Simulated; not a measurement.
# linear Cr chain: one chain at several levels of theory

Aim: how far do the period, the moment and the conductance of the linear Cr chain depend on the functional, the datasets and spin-orbit coupling, and at what cost?

Calculated with an electronic-structure code; DFT PBE, plane waves, PAW; relaxation of a chain's period, in the first sound run; inputs show where later runs differ.

### Step 1. Starting point

The cell holds 1 atom: 1 Cr. Cell: a = 7.500 Å, b = 7.500 Å, c = 2.585 Å, α = 90.0°, β = 90.0°, γ = 90.0°. Vacuum lies along a and b. The structure's axis is c.

### Step 2. Relaxation of atoms and period, level PBE, cutoff 420 eV

Band widths follow the bond lengths, so the chain is relaxed first. The atoms and the third cell vector are free; the box across stays fixed as vacuum. Moments are seeded so that a magnetic state can form if it lies lower. A Fermi-Dirac smearing is set since the result may be a metal. The pressure printed is a third of the stress's trace over the whole box, vacuum included; only the stress along the axis is relaxed.

Input file input.yaml:

```yaml
crystal:
  lattice:
    - [7.5, 0.0, 0.0]
    - [0.0, 7.5, 0.0]
    - [0.0, 0.0, 2.5854]
  atoms:
    - { symbol: Cr, position: [0.5, 0.5, 0.0], spin: 5.0 }
magnetization:
  spin_polarized: true
kpoints:
  mp_grid: { grid: [1, 1, 31] }
scf:
  occupations: { method: fermi_dirac, width: 0.05 }
hamiltonian:
  xc: pbe
relax:
  cell: { fix: [a, b, alpha, beta, gamma] }
  max_steps: 60
```

Run with:

```sh
dft run input.yaml --threads 4 --pin off --max-ram 8192MiB --backend cpu --events-out ev --progress --plain --runs-dir out
```

Numbers of over 12 decimals in the logs are rounded to 6 here.

The program printed:

```text
Engine: dft, x86_64-unknown-linux-gnu
Pseudopotentials: kind: paw
Pseudopotential: Cr, paw, valence charge 14, recommended cutoff 420 eV (normal), Cr.paw
Functional definition: PBE
  parameter kappa = 0.804
  parameter beta = 0.066725
  exchange = pbe_x(kappa = kappa, mu = beta*pi^2/3)
  correlation = pbe_c(beta = beta)
Crystal: 1 atoms, lattice volume = 145.429 Å³
Basis set: ecut = 420 eV, 2857 PW (Γ), exchange–correlation on 108×108×36 points (8 copies of the dense FFT grid, shifted against one another)
Bands: 14, of which v1, the nominal top of the filled ones, is band 7 counted from 1 (6 counted from 0)
Symmetry: 16 space group operations
Space group: P4/mmm (ITA 123), of the structure as read, at distance tolerance 5.3e-5 Å
Magnetic group: BNS 123.339 (UNI 999), of the structure as read, at distance tolerance 5.3e-5 Å
k-points: 16 of 31
Non-local potential: Cr, projectors of the file, l = 0: 3, l = 1: 2, l = 2: 3, l = 3: 1
PAW form: soft (Blöchl's): semilocal exchange-correlation on the pseudo side does not see the compensation charge
PAW one-centre angular grid: Cr, 590 points (default); XC on 64 Gauss nodes
Initial density: superposition of atomic densities (neutral atoms: chi_scale 0, normalization atom)
Starting moments: Σ|m| = 5 μB on 1 of 1 site
Initial wavefunctions: pseudopotential atomic-orbital guess
Functional: x = pbe(κ = 0.804, μ = 0.219515), c = pbe(β = 0.066725)
iter 1 solved again at ethr=5.38e-4 eV; its pass at ethr=3.10e-3 eV (dr2=7.53e-2 eV) is discarded
SCF iter   1: F=—  HF=-3374.185631 eV  |F-HF|=—  |Δ(HF+E_count)|=         —  Δρ=5.93e-3 (↑5.93e-3 ↓3.95e-3)  dr2=7.71e-2  dr2_m=1.71e-2  M=5.076 μB ∫|m|=5.076 μB  β_m=0.30  ethr=5.38e-4  ⟨swp⟩=1.0  Hψ=2964  notcnv=0
Mixer restart at iter 1: flushing history
preconditioner: auto → LDOS  [metal: Δε(μ)=0.058 eV  Ē_g=5.233 eV  σ=0.050 eV  W_gap=0.28  n_scr=12 (ndim 8)  ℏωp=7.5 eV  f_vac=0.637  D(μ)=1.64/eV (n_scr^D=8)]
spin=Collinear: LDOS preconditioning applied to the charge; magnetization (m = ρ↑ − ρ↓) channel mixes plain (no charge-response kernel on spin).
SCF iter   2: F=—  HF=-3374.226298 eV  |F-HF|=—  |Δ(HF+E_count)|=         —  Δρ=5.65e-3 (↑5.65e-3 ↓3.52e-3)  dr2=5.15e-2  dr2_m=1.69e-2  M=5.050 μB ∫|m|=5.051 μB  β_m=0.30  ethr=5.38e-4  ⟨swp⟩=2.0  Hψ=642  notcnv=0
Mixer restart at iter 2: flushing history
SCF iter   3: F=—  HF=-3374.239680 eV  |F-HF|=—  |Δ(HF+E_count)|=   1.34e-2  Δρ=3.79e-3 (↑3.79e-3 ↓2.67e-3)  dr2=2.52e-2  dr2_m=8.41e-3  M=5.053 μB ∫|m|=5.053 μB  β_m=0.62  ethr=3.68e-4  ⟨swp⟩=2.0  Hψ=649  notcnv=0
SCF iter   4: F=—  HF=-3374.261692 eV  |F-HF|=—  |Δ(HF+E_count)|=   2.20e-2  Δρ=1.53e-3 (↑1.53e-3 ↓7.31e-4)  dr2=1.84e-3  dr2_m=1.44e-3  M=5.042 μB ∫|m|=5.042 μB  β_m=0.62  ethr=1.80e-4  ⟨swp⟩=2.4  Hψ=787  notcnv=0
SCF iter   5: F=—  HF=-3374.263517 eV  |F-HF|=—  |Δ(HF+E_count)|=   1.83e-3  Δρ=3.69e-4 (↑3.69e-4 ↓2.57e-4)  dr2=8.40e-5  dr2_m=1.06e-4  M=5.041 μB ∫|m|=5.041 μB  β_m=0.81  ethr=1.31e-5  ⟨swp⟩=2.5  Hψ=940  notcnv=0
SCF iter   6: F=—  HF=-3374.263808 eV  |F-HF|=—  |Δ(HF+E_count)|=   2.91e-4  Δρ=3.79e-5 (↑3.79e-5 ↓3.19e-5)  dr2=2.16e-6  dr2_m=9.96e-7  M=5.039 μB ∫|m|=5.040 μB  β_m=0.84  ethr=6.00e-7  ⟨swp⟩=2.1  Hψ=801  notcnv=0
SCF iter   7: F=—  HF=-3374.263818 eV  |F-HF|=—  |Δ(HF+E_count)|=   9.80e-6  Δρ=2.12e-5 (↑2.12e-5 ↓5.40e-6)  dr2=5.59e-7  dr2_m=1.73e-7  M=5.039 μB ∫|m|=5.040 μB  β_m=0.92  ethr=1.54e-8  ⟨swp⟩=2.0  Hψ=834  notcnv=0
SCF iter   8: F=—  HF=-3374.263819 eV  |F-HF|=—  |Δ(HF+E_count)|=   6.34e-7  Δρ=5.93e-6 (↑5.93e-6 ↓2.26e-6)  dr2=5.86e-8  dr2_m=1.09e-8  M=5.039 μB ∫|m|=5.040 μB  β_m=0.96  ethr=3.99e-9  ⟨swp⟩=2.0  Hψ=552  notcnv=0
SCF iter   9: F=-3374.263819 eV  HF=-3374.263819 eV  |F-HF|=2.41e-10  |Δ(HF+E_count)|=   4.77e-8  Δρ=5.53e-7 (↑5.53e-7 ↓2.52e-7)  dr2=1.04e-10  dr2_m=1.98e-10  M=5.039 μB ∫|m|=5.040 μB  ethr=4.18e-10  ⟨swp⟩=1.9  Hψ=1400  notcnv=0
SCF 1 converged in 9 iterations: F = -3374.263819 eV  dr2 = 1.04e-10
  greatest PAW one-centre occupation: 1.000 electrons in one spin orbital (limit 2), on the Cr atom at site 0 (counted from 0), in its partial waves of l = 0
relax step   1: F+E_penalty+E_count = -3374.26381871 eV  Δ(F+E_penalty+E_count) = +0.000e0 eV  max|allowed force component| = 0.000e0 eV/Å  Δτ_max = 0.0000 Å  P = +0.627 GPa  Ω = 145.429 Å³  fix = [a, b, alpha, beta, gamma]  reactions: a -0.183, b -0.183 GPa  (9 SCF iters, dr2 threshold 1.00e-7 eV, accepted)
Crystal: 1 atoms, lattice volume = 150.926 Å³
Basis set: ecut = 420 eV, 3017 PW (Γ), exchange–correlation on 108×108×36 points (8 copies of the dense FFT grid, shifted against one another)
Initial density: handed on by an earlier stage of this run
Starting moments: Σ|m| = 5 μB on 1 of 1 site; this step starts from the density that it was given
Initial wavefunctions: those handed on with the density
iter 1 solved again at ethr=1.12e-5 eV; its pass at ethr=3.10e-3 eV (dr2=1.56e-3 eV) is discarded
SCF iter   1: F=—  HF=-3374.315392 eV  |F-HF|=—  |Δ(HF+E_count)|=         —  Δρ=2.38e-3 (↑2.38e-3 ↓1.60e-3)  dr2=1.73e-3  dr2_m=5.20e-3  M=5.067 μB ∫|m|=5.067 μB  β_m=0.30  ethr=1.12e-5  ⟨swp⟩=2.0  Hψ=2919  notcnv=0
preconditioner: auto → none  [insulator: Δε(μ)=0.115 eV  Ē_g=4.963 eV  σ=0.050 eV  W_gap=0.52  n_scr=12 (ndim 8)  ℏωp=7.4 eV  f_vac=0.665  D(μ)=1.56/eV (n_scr^D=8)  ε∞_Penn≈3.2]
SCF iter   2: F=—  HF=-3374.315865 eV  |F-HF|=—  |Δ(HF+E_count)|=   4.73e-4  Δρ=1.40e-3 (↑1.40e-3 ↓1.16e-3)  dr2=4.14e-4  dr2_m=2.17e-3  M=5.064 μB ∫|m|=5.065 μB  β_m=0.50  ethr=1.12e-5  ⟨swp⟩=2.4  Hψ=684  notcnv=0
SCF iter   3: F=—  HF=-3374.316943 eV  |F-HF|=—  |Δ(HF+E_count)|=   1.08e-3  Δρ=5.41e-4 (↑5.41e-4 ↓3.09e-4)  dr2=1.32e-4  dr2_m=2.31e-4  M=5.059 μB ∫|m|=5.060 μB  β_m=0.49  ethr=2.96e-6  ⟨swp⟩=2.0  Hψ=804  notcnv=0
SCF iter   4: F=—  HF=-3374.316988 eV  |F-HF|=—  |Δ(HF+E_count)|=   4.52e-5  Δρ=5.86e-5 (↑5.86e-5 ↓4.53e-5)  dr2=4.51e-6  dr2_m=2.82e-6  M=5.056 μB ∫|m|=5.057 μB  β_m=0.75  ethr=9.43e-7  ⟨swp⟩=2.5  Hψ=738  notcnv=0
SCF iter   5: F=—  HF=-3374.317018 eV  |F-HF|=—  |Δ(HF+E_count)|=   3.05e-5  Δρ=1.77e-5 (↑1.77e-5 ↓1.17e-5)  dr2=2.07e-7  dr2_m=2.44e-7  M=5.055 μB ∫|m|=5.055 μB  β_m=0.87  ethr=3.22e-8  ⟨swp⟩=2.2  Hψ=764  notcnv=0
SCF iter   6: F=—  HF=-3374.317023 eV  |F-HF|=—  |Δ(HF+E_count)|=   4.59e-6  Δρ=9.64e-6 (↑9.64e-6 ↓2.87e-6)  dr2=1.56e-7  dr2_m=4.03e-8  M=5.054 μB ∫|m|=5.054 μB  β_m=0.94  ethr=1.48e-9  ⟨swp⟩=2.4  Hψ=747  notcnv=0
[...]
SCF 3 converged in 6 iterations: F = -3374.330562 eV  dr2 = 2.84e-9
relax step   3: F+E_penalty+E_count = -3374.33056228 eV  Δ(F+E_penalty+E_count) = -1.354e-2 eV  max|allowed force component| = 0.000e0 eV/Å  Δτ_max = 0.0000 Å  P = -0.058 GPa  Ω = 154.820 Å³  energy of the carried Pulay correction = -2.632e-4 eV  fix = [a, b, alpha, beta, gamma]  reactions: a -0.196, b -0.196 GPa  (6 SCF iters, dr2 threshold 1.00e-7 eV, accepted)
[...]
relax step   4: F+E_penalty+E_count = -3374.33144353 eV  Δ(F+E_penalty+E_count) = -8.813e-4 eV  max|allowed force component| = 0.000e0 eV/Å  Δτ_max = 0.0000 Å  P = -0.133 GPa  Ω = 156.203 Å³  energy of the carried Pulay correction = -2.999e-4 eV  fix = [a, b, alpha, beta, gamma]  reactions: a -0.198, b -0.198 GPa  (6 SCF iters, dr2 threshold 1.00e-7 eV, accepted)
Basis set: ecut = 420 eV, 3105 PW (Γ), exchange–correlation on 108×108×40 points (8 copies of the dense FFT grid, shifted against one another)
Initial wavefunctions: pseudopotential atomic-orbital guess (no wavefunctions were taken with the density)
iter 1 solved again at ethr=6.82e-7 eV; its pass at ethr=3.10e-3 eV (dr2=9.55e-5 eV) is discarded
SCF iter   1: F=—  HF=-3374.329184 eV  |F-HF|=—  |Δ(HF+E_count)|=         —  Δρ=1.83e-4 (↑1.83e-4 ↓7.65e-5)  dr2=6.85e-5  dr2_m=5.62e-6  M=5.080 μB ∫|m|=5.081 μB  β_m=0.65  ethr=6.82e-7  ⟨swp⟩=3.2  Hψ=3467  notcnv=0
preconditioner: auto → LDOS  [metal: Δε(μ)=0.078 eV  Ē_g=4.799 eV  σ=0.050 eV  W_gap=0.37  n_scr=8 (ndim 8)  ℏωp=7.3 eV  f_vac=0.660  D(μ)=1.75/eV (n_scr^D=8)]
spin=Collinear: LDOS preconditioning applied to the charge; magnetization (m = ρ↑ − ρ↓) channel mixes plain (no charge-response kernel on spin).
SCF iter   2: F=—  HF=-3374.331826 eV  |F-HF|=—  |Δ(HF+E_count)|=   2.64e-3  Δρ=6.37e-5 (↑6.37e-5 ↓4.13e-5)  dr2=6.68e-6  dr2_m=6.61e-7  M=5.081 μB ∫|m|=5.081 μB  β_m=0.47  ethr=4.89e-7  ⟨swp⟩=2.2  Hψ=736  notcnv=0
SCF iter   3: F=—  HF=-3374.332306 eV  |F-HF|=—  |Δ(HF+E_count)|=   4.79e-4  Δρ=3.61e-5 (↑3.61e-5 ↓2.50e-5)  dr2=4.04e-6  dr2_m=3.30e-7  M=5.081 μB ∫|m|=5.082 μB  β_m=0.74  ethr=4.77e-8  ⟨swp⟩=2.2  Hψ=724  notcnv=0
SCF iter   4: F=—  HF=-3374.332755 eV  |F-HF|=—  |Δ(HF+E_count)|=   4.49e-4  Δρ=2.09e-5 (↑2.09e-5 ↓5.09e-6)  dr2=8.02e-7  dr2_m=1.09e-7  M=5.081 μB ∫|m|=5.082 μB  β_m=0.62  ethr=2.89e-8  ⟨swp⟩=2.6  Hψ=758  notcnv=0
SCF iter   5: F=—  HF=-3374.332762 eV  |F-HF|=—  |Δ(HF+E_count)|=   7.48e-6  Δρ=4.01e-6 (↑4.01e-6 ↓2.28e-6)  dr2=1.01e-7  dr2_m=3.60e-9  M=5.082 μB ∫|m|=5.082 μB  β_m=0.77  ethr=5.73e-9  ⟨swp⟩=2.5  Hψ=747  notcnv=0
SCF iter   6: F=—  HF=-3374.332763 eV  |F-HF|=—  |Δ(HF+E_count)|=   6.68e-7  Δρ=2.09e-6 (↑2.09e-6 ↓5.07e-7)  dr2=5.20e-9  dr2_m=1.49e-9  M=5.082 μB ∫|m|=5.082 μB  β_m=0.79  ethr=7.25e-10  ⟨swp⟩=1.8  Hψ=548  notcnv=0
SCF iter   7: F=—  HF=-3374.332763 eV  |F-HF|=—  |Δ(HF+E_count)|=   1.14e-7  Δρ=5.74e-7 (↑5.74e-7 ↓5.63e-7)  dr2=1.11e-9  dr2_m=2.03e-10  M=5.081 μB ∫|m|=5.082 μB  β_m=0.75  ethr=3.71e-11  ⟨swp⟩=1.8  Hψ=553  notcnv=0
SCF iter   8: F=—  HF=-3374.332763 eV  |F-HF|=—  |Δ(HF+E_count)|=   1.58e-9  Δρ=3.17e-7 (↑2.79e-7 ↓3.17e-7)  dr2=3.04e-11  dr2_m=1.12e-10  M=5.081 μB ∫|m|=5.082 μB  β_m=0.88  ethr=7.96e-12  ⟨swp⟩=1.8  Hψ=495  notcnv=0
SCF iter   9: F=—  HF=-3374.332776 eV  |F-HF|=—  |Δ(HF+E_count)|=   1.30e-5  Δρ=6.00e-7 (↑6.00e-7 ↓4.39e-7)  dr2=3.18e-9  dr2_m=1.32e-10  M=5.081 μB ∫|m|=5.082 μB  β_m=0.88  ethr=1.00e-12  ⟨swp⟩=4.3  Hψ=1124  notcnv=0
SCF iter  10: F=—  HF=-3374.332776 eV  |F-HF|=—  |Δ(HF+E_count)|=   1.12e-9  Δρ=5.82e-7 (↑5.82e-7 ↓4.31e-7)  dr2=2.99e-9  dr2_m=1.24e-10  M=5.081 μB ∫|m|=5.082 μB  β_m=0.62  ethr=1.00e-12  ⟨swp⟩=1.5  Hψ=463  notcnv=0
SCF iter  11: F=—  HF=-3374.332776 eV  |F-HF|=—  |Δ(HF+E_count)|=   2.01e-8  Δρ=4.29e-7 (↑4.29e-7 ↓2.23e-7)  dr2=1.01e-9  dr2_m=8.68e-11  M=5.081 μB ∫|m|=5.082 μB  β_m=0.67  ethr=1.00e-12  ⟨swp⟩=2.8  Hψ=736  notcnv=0
SCF iter  12: F=—  HF=-3374.332776 eV  |F-HF|=—  |Δ(HF+E_count)|=   1.51e-9  Δρ=3.09e-7 (↑3.09e-7 ↓2.34e-7)  dr2=8.08e-10  dr2_m=3.61e-11  M=5.081 μB ∫|m|=5.082 μB  β_m=0.73  ethr=1.00e-12  ⟨swp⟩=2.8  Hψ=687  notcnv=0
SCF iter  13: F=—  HF=-3374.332776 eV  |F-HF|=—  |Δ(HF+E_count)|=   5.89e-9  Δρ=1.69e-7 (↑1.69e-7 ↓1.16e-7)  dr2=2.37e-10  dr2_m=8.22e-12  M=5.081 μB ∫|m|=5.082 μB  β_m=0.86  ethr=1.00e-12  ⟨swp⟩=2.9  Hψ=711  notcnv=0
SCF iter  14: F=—  HF=-3374.332776 eV  |F-HF|=—  |Δ(HF+E_count)|=   1.76e-9  Δρ=5.47e-8 (↑5.47e-8 ↓3.85e-8)  dr2=2.69e-11  dr2_m=9.03e-13  M=5.081 μB ∫|m|=5.082 μB  β_m=0.93  ethr=1.00e-12  ⟨swp⟩=1.8  Hψ=546  notcnv=0
SCF iter  15: F=-3374.332776 eV  HF=-3374.332776 eV  |F-HF|=1.32e-11  |Δ(HF+E_count)|=  2.03e-10  Δρ=1.58e-8 (↑1.58e-8 ↓9.82e-9)  dr2=1.64e-12  dr2_m=7.09e-14  M=5.081 μB ∫|m|=5.082 μB  ethr=1.00e-12  ⟨swp⟩=3.3  Hψ=1487  notcnv=0
SCF 5 converged in 15 iterations: F = -3374.332776 eV  dr2 = 1.64e-12
relax step   5: F+E_penalty+E_count = -3374.33277627 eV  Δ(F+E_penalty+E_count) = -1.333e-3 eV  max|allowed force component| = 0.000e0 eV/Å  Δτ_max = 0.0000 Å  P = -0.111 GPa  Ω = 156.203 Å³  fix = [a, b, alpha, beta, gamma]  reactions: a -0.190, b -0.190 GPa  stress off target by 4.72e-2 GPa on what of the cell is left free  SCF on the basis re-selected at this cell (its energy is not comparable with the rows above)  (15 SCF iters)
basis re-selected at this cell: Δ(F+E_penalty+E_count) = -1.333e-3 eV, ΔP = +0.022 GPa vs the last step (what re-selecting the basis moved, of the pressure what is left beyond the Pulay correction that the steps carried, after the strain that the cell walked since its last selection, with what the two solves' SCF thresholds leave and, on support functions, any second-order correction that the steps lacked; it is no measure of the basis error at this ecutwfc). The dense FFT grid was sized anew with the basis: this SCF ran on 54×54×20 points, the steps before it on 54×54×18, so part of this shift can come from that change (see relax.cell in the input reference). [rest of the remark cut]
SCF converged after 15 iterations
Magnetization: 5.0814 μB (9.5407 up, 4.4593 down)
Absolute magnetization: 5.0818 μB (∫|ρ↑−ρ↓|, with the PAW one-centre terms)
Spin contamination: 0.0022 ħ² per cell (⟨S²⟩ above its minimum at these occupations)
Per-site moments (μB) at R_I (Å): [(4.177048, 1.145488)]
Free energy (F): -3374.332776 eV
Harris-Foulkes:  -3374.332776 eV  (|F-HF|=1.32e-11)
Internal energy: -3374.319086 eV  (E = F + TS)
E sigma→0 (E₀):  -3374.325931 eV
Entropy (-TS):   -0.013690 eV (-13.690 meV/atom)
Fermi energy:    -2.048805 eV
--- Per-component energies (eV) ---
  E_band       = -423.008272
  E_kinetic    = 340.568863
  E_local      = -3623.589031  (includes V_loc(G=0)·N_el)
  E_nonlocal   = 89.905958
  E_hartree    = 1596.977288
  E_xc         = -134.575237
  E_vxc        = -171.172154  (∫ρ·V_xc dr)
  E_paw        = -1203.620215  (= ΣΔE_a)
  E_vpaw       = -252.676885  (= ΣTr[D̂ρ^β])
  E_aug_tail   = 0.000377  (compensation charges beyond the density's cutoff)
  E_ewald      = -439.987090
  E_smearing   = -0.013690  (= −TS)
  E_closure    = 0.000000  (closes the sum)
  Σ components = -3374.332776   (vs F -3374.332776, Δ=0.00e0)
--- Forces (eV/Å), atoms counted from 1 ---
  atom   1  Cr    -0.00000000    -0.00000000     0.00000000
  max |Σ_I F_I| component: 2.52e-29 eV/Å
--- Stress (GPa, compression-positive) ---
       -0.190293       0.000000       0.000000
        0.000000      -0.190293       0.000000
        0.000000       0.000000       0.047238
  P = ⅓ Tr σ = -0.1111 GPa (-1.111 kbar)
--- Relaxed structure (4 steps of the walk, 4 accepted, 1 SCFs on fresh bases) ---
  F+E_penalty+E_count = -3374.33277627 eV   max|allowed force component| = 0.000e0 eV/Å   (the final SCF, on the basis selected at the relaxed cell)
  cell:  # Å, volume = 156.2029 Å³
    - [7.5, 0.0, 0.0]
    - [0.0, 7.5, 0.0]
    - [0.0, 0.0, 2.776940]
  atoms:
    - { symbol: Cr, position: [0.5, 0.5, 0.0] }
```

Elapsed: 5 s, on 4 threads of Intel Xeon 6975P-C (Granite Rapids), shared host; peak memory 0.49 GiB; 11 s of CPU time.

Relaxation path:

```tsv
step	energy less that of the first step (eV)	largest force component (eV/Å)	pressure (GPa)	volume (Å³)
1	0.0000	0.0000	0.63	145.43
2	-0.0532	0.0000	0.18	150.93
3	-0.0667	0.0000	-0.06	154.82
4	-0.0676	0.0000	-0.13	156.20
5*	-0.0690	0.0000	-0.11	156.20
```

Relaxation steps marked * repeat the geometry before them on a plane-wave basis chosen anew for their cell, so energy and pressure can jump there.

```tsv
cell as run	before	after	change
c (Å)	2.585	2.777	+7.4 %
```

The relaxed structure:

```xyz
1
Lattice="7.5000 0.0000 0.0000 0.0000 7.5000 0.0000 0.0000 0.0000 2.7769" Properties=species:S:1:pos:R:3
Cr    3.7500    3.7500    0.0000
```

This step gave:

```yaml
energy_at_zero_smearing: -3374.3259 eV
total_moment: 5.081 μB
absolute_moment: 5.082 μB
cell_length_along_the_wire: 2.777 Å
```

Site moment by atom:

```tsv
atom	site moment (μB)
Cr1	4.18
```

The cell's length comes to 2.777 Å with an absolute moment of 5.08 μB a cell.

(Continued in part 2 of 4.)

[Logs are printed without paths, hosts, clocks, repeated set-up lines and the standing remarks that a program may print on its own settings, such as how far it seeks lower states.]

[Hosts, paths, dates, database ids (printed as entryN), source tags and the programs' standing remarks are cut or masked in the printed files.]
